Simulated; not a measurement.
# Band gap of AlP (honeycomb monolayer) from density functionals to GW, part 2 of 2

Aim: the gap of AlP (honeycomb monolayer) at several levels of theory on one structure, with the time that each takes.

Density functionals, hybrids and G0W0, plane waves, PAW. Known limits of the many-body steps: finite bands, screening cutoff and k mesh; no spin-orbit coupling in G0W0; screening cutoff under 40 eV in some runs; crude mesh.

So far. Step 4 (PBE0 on the 3×3×1 mesh): Over mesh and listed points the gap is 4.005 eV, from k = (0.333, 0.333, 0.000) to k = (0.500, 0.000, 0.000). The least direct gap found is 4.198 eV, at k = (0.333, 0.333, 0.000). On the 3×3×1 mesh alone the same run gives 4.198 eV, so that mesh misses an edge of PBE0: 4.198 − 4.005 = +0.193 eV. PBE0 against HSE06: 4.005 − 3.283 = +0.722 eV, with the same mesh, files and cutoff, and both edges at the same k points.

In doubt: masses and optical values from hybrid runs of this build are listed as unsure (step 6), which bears on the screening that GW takes from such a start.

### Step 6. G0W0@HSE06, 6×6×1 mesh, 274 empty bands, screening to 54 eV, PAW set soft_1 files

This step: G0W0 on HSE06, plane waves, PAW; PAW set soft_1.

input.yaml

```yaml
crystal:
  lattice:
    - [3.8935174208, 0.0, 0.0]
    - [-1.9467587104, 3.3718849965, 0.0]
    - [0.0, 0.0, 23.2]
  atoms:
    - { symbol: Al, position: [0.3333333333, 0.6666666667, 0.4996058918] }
    - { symbol: P, position: [0.6666666667, 0.3333333333, 0.5003941082] }
  periodic: [true, true, false]
kpoints:
  mp_grid: { grid: [6, 6, 1] }
hamiltonian:
  xc: hse06
  pseudopotentials: { kind: paw, paw: { folder: soft_1 } }
scf:
  occupations: { method: fixed }
gw:
  n_empty_bands: 274
  ecut_chi: 54.0
  qp_bands: [v2, c2]
  qp_kpoints: band_edges
  screening: { model: contour_deformation }
```

The run is started by

```sh
dft run input.yaml --threads 4 --pin off --max-ram 17510MiB --backend cpu --events-out ev --progress --plain --runs-dir out
```

Numbers of over 12 decimals in the logs are rounded to 6 here.

Log:

```text
[...]
Crystal: 2 atoms, lattice volume = 304.581 Å³
Basis set: ecut = 420 eV, 6005 PW (Γ)
Bands: 8, of which v1, the nominal top of the filled ones, is band 4 counted from 1 (3 counted from 0)
Symmetry: 6 space group operations
[...]
k-points: 7 of 36 (time reversal used)
[...]
1     5     -1.6788    -5.4846    -2.9373    -9.1237  0.8015    -0.9677    -0.9771  root
     1     6     -0.6638    -3.1464    -2.4005    -6.1103  0.8300    -0.0947    -0.1004  root
[...]
6     3     -9.6850   -15.5337     2.1806   -12.8279  0.7323   -10.2190   -10.2101  root
     6     4     -5.8335   -14.1695     1.1813   -12.3744  0.7706    -6.4543    -6.4473  root
     6     5     -2.3325    -4.5948    -2.9069    -8.1221  0.7917    -1.7049    -1.7122  root
     6     6      0.3704    -2.8251    -2.8985    -6.2647  0.8004     0.9196     0.9115  root
[key lines of the parts left out:]
Free energy (F): -1294.326508 eV
Fermi energy:    -5.833471 eV
```

It took 2.4 min on 4 threads of Arm Neoverse V2, shared host; peak memory 2.3 GiB; 8.8 min of CPU time.

This step gave:

```
bands summed                                    : 278
plane waves in the screening matrix             : 285
G0W0 gap over the corrected points              : 4.637 eV
k of the valence top                            : 0.3333, 0.3333, 0
k of the conduction bottom                      : 0, -0.5, 0
starting gap on the mesh                        : 3.268 eV
Z at the valence top                            : 0.7706
Z at the conduction bottom                      : 0.7996
least direct G0W0 gap over the corrected points : 4.735 eV
```

Over 6 of 7 irreducible mesh points the G0W0 gap is 4.637 eV, from k = (0.333, 0.333, 0.000) to k = (0.000, -0.500, 0.000). The HSE06 gap of this run on the mesh is 3.268 eV. Other states bound it: the two that bound the G0W0 gap lie 3.399 eV apart in HSE06, so state for state the correction is 4.637 − 3.399 = +1.238 eV, while gap against gap it is 4.637 − 3.268 = +1.369 eV. G0W0@HSE06 against G0W0@LDA with 278 bands (a further run, in the table below): 4.637 − 4.012 = +0.625 eV, with the same mesh, files and cutoffs, and both edges at the same k points.

### Step 7. All levels together

Each gap is the least one over the points named; times are wall times on shared hosts, not benchmarks. A G0W0 time includes the run's own self-consistent start. Runs with listed points see these and the mesh alone, so an edge that moves elsewhere is missed. Rows marked * are further runs, not shown as steps, whose inputs differ from the G0W0 step on the same start in the columns given; solver thresholds can differ too. Symmetry makes (0.500, 0.000, 0.000) and (0.000, -0.500, 0.000) one point.

| level | mesh | files, cutoff | bands summed, screening | points | gap (eV) | valence top | conduction bottom | least direct gap (eV) | time |
| --- | --- | --- | --- | --- | --- | --- | --- | --- | --- |
| LDA | 6×6×1 | soft_1 PAW, 420 eV | - | mesh and path | 2.271 | (0.333, 0.333, 0.000) | (0.500, 0.000, 0.000) | 2.597 | 1.8 s |
| HSE06 | 3×3×1 | soft_1 PAW, 420 eV | - | mesh and listed points | 3.283 | (0.333, 0.333, 0.000) | (0.500, 0.000, 0.000) | 3.473 | 5.1 s |
| PBE0 | 3×3×1 | soft_1 PAW, 420 eV | - | mesh and listed points | 4.005 | (0.333, 0.333, 0.000) | (0.500, 0.000, 0.000) | 4.198 | 5.1 s |
| G0W0@LDA* | 6×6×1 | soft_1 PAW, 420 eV | 101, 27 eV | 6 of 7 irreducible mesh points | 3.933 | (0.333, 0.333, 0.000) | (0.000, -0.500, 0.000) | 4.021 | 11 s |
| G0W0@LDA* | 6×6×1 | soft_1 PAW, 420 eV | 278, 54 eV | 6 of 7 irreducible mesh points | 4.012 | (0.333, 0.333, 0.000) | (0.000, -0.500, 0.000) | 4.101 | 52 s |
| G0W0@LDA | 6×6×1 | soft_1 PAW, 420 eV | 594, 90 eV | 6 of 7 irreducible mesh points | 4.078 | (0.333, 0.333, 0.000) | (0.000, -0.500, 0.000) | 4.207 | 4.1 min |
| G0W0@LDA* | 6×6×1 | soft_1 PAW, 420 eV | 1088, 135 eV | 6 of 7 irreducible mesh points | 4.113 | (0.333, 0.333, 0.000) | (0.000, -0.500, 0.000) | 4.267 | 17 min |
| G0W0@LDA* | 3×3×1 | soft_1 PAW, 420 eV | 278, 54 eV | all 3 irreducible mesh points | 3.765 | (0.333, 0.333, 0.000) | (0.333, 0.333, 0.000) | 3.765 | 17 s |
| G0W0@HSE06 | 6×6×1 | soft_1 PAW, 420 eV | 278, 54 eV | 6 of 7 irreducible mesh points | 4.637 | (0.333, 0.333, 0.000) | (0.000, -0.500, 0.000) | 4.735 | 2.4 min |

### Step 8. Outcome

```json
{
  "LDA, over mesh and path": "2.271 eV",
  "HSE06, over mesh and listed points": "3.283 eV",
  "PBE0, over mesh and listed points": "4.005 eV",
  "G0W0@LDA (594 bands, 6×6×1), over 6 of 7 irreducible mesh points": "4.078 eV",
  "G0W0@HSE06, over 6 of 7 irreducible mesh points": "4.637 eV",
  "known limits": "finite bands, screening cutoff and k mesh; no spin-orbit coupling in G0W0; screening cutoff under 40 eV in some runs; crude mesh"
}
```

In words: The rows run from 2.271 eV (LDA) to 4.637 eV (G0W0@HSE06). They differ in mesh, bands and screening cutoff of G0W0 and the points over which the gap was sought as well as in level, so only pairs that share these are like for like. PBE0 against HSE06: 4.005 − 3.283 = +0.722 eV, with the same mesh, files and cutoff, and both edges at the same k points. G0W0@HSE06 against G0W0@LDA with 278 bands: 4.637 − 4.012 = +0.625 eV, with the same mesh, files and cutoffs, and both edges at the same k points. G0W0@LDA (594 bands, 6×6×1) moves the gap of its own start on the mesh by 4.078 − 2.271 = +1.807 eV, between the same two levels. Both edges that LDA shows over mesh and path lie at k points where levels were corrected. Levels at other points were not corrected, so a lower G0W0 gap elsewhere in the zone is not ruled out. G0W0@HSE06 moves the gap of its own start on the mesh by 4.637 − 3.268 = +1.369 eV, with other states at the edges (they lie 3.399 eV apart at the start). Both edges that HSE06 shows over mesh and listed points lie at k points where levels were corrected. Levels at other points were not corrected, so a lower G0W0 gap elsewhere in the zone is not ruled out. For G0W0@LDA: from 101 bands and 27 eV to 1088 bands and 135 eV the gap moves by 4.113 − 3.933 = +0.180 eV (rung by rung 3.933, 4.012, 4.078, 4.113 eV); bands and screening cutoff rise together, so their parts are not told apart. The states that bound the gap change along the series, so no limit is drawn and it is not known. The other G0W0 rows are shown at one basis each (278 bands), so their distance from the limit is not known here. With the 3×3×1 mesh in place of the 6×6×1 mesh and all else as in the G0W0@LDA row with 278 bands, the gap differs by 3.765 − 4.012 = −0.247 eV, and that of the start by 2.387 − 2.271 = +0.116 eV; an edge lies at another k point, so this need not be the shift of one pair of states. The G0W0 runs are scalar-relativistic. G0W0 is shown with one set of atomic data (soft_1 PAW), so the error from the files is not known here. A screening cutoff under 40 eV is crude: G0W0@LDA with 101 bands at 27 eV. The 3×3×1 mesh is crude for this cell: the images of its supercell lie only 12 Å apart.

[Paths, hosts, dates, memory and timing lines, banners, echoed tables and standing remarks are left out of the program output.]

[Logs are printed without paths, hosts, clocks, repeated set-up lines and the standing remarks that a program may print on its own settings, such as how far it seeks lower states.]

[Runs of the session that timed out or met a known fault of the program may be left out.]

[Cells called generated may have been cut or substituted from an entry of the Crystallography Open Database or the Materials Project.]

[Hosts, paths, dates, database ids (printed as entryN), source tags and the programs' standing remarks are cut or masked in the printed files.]
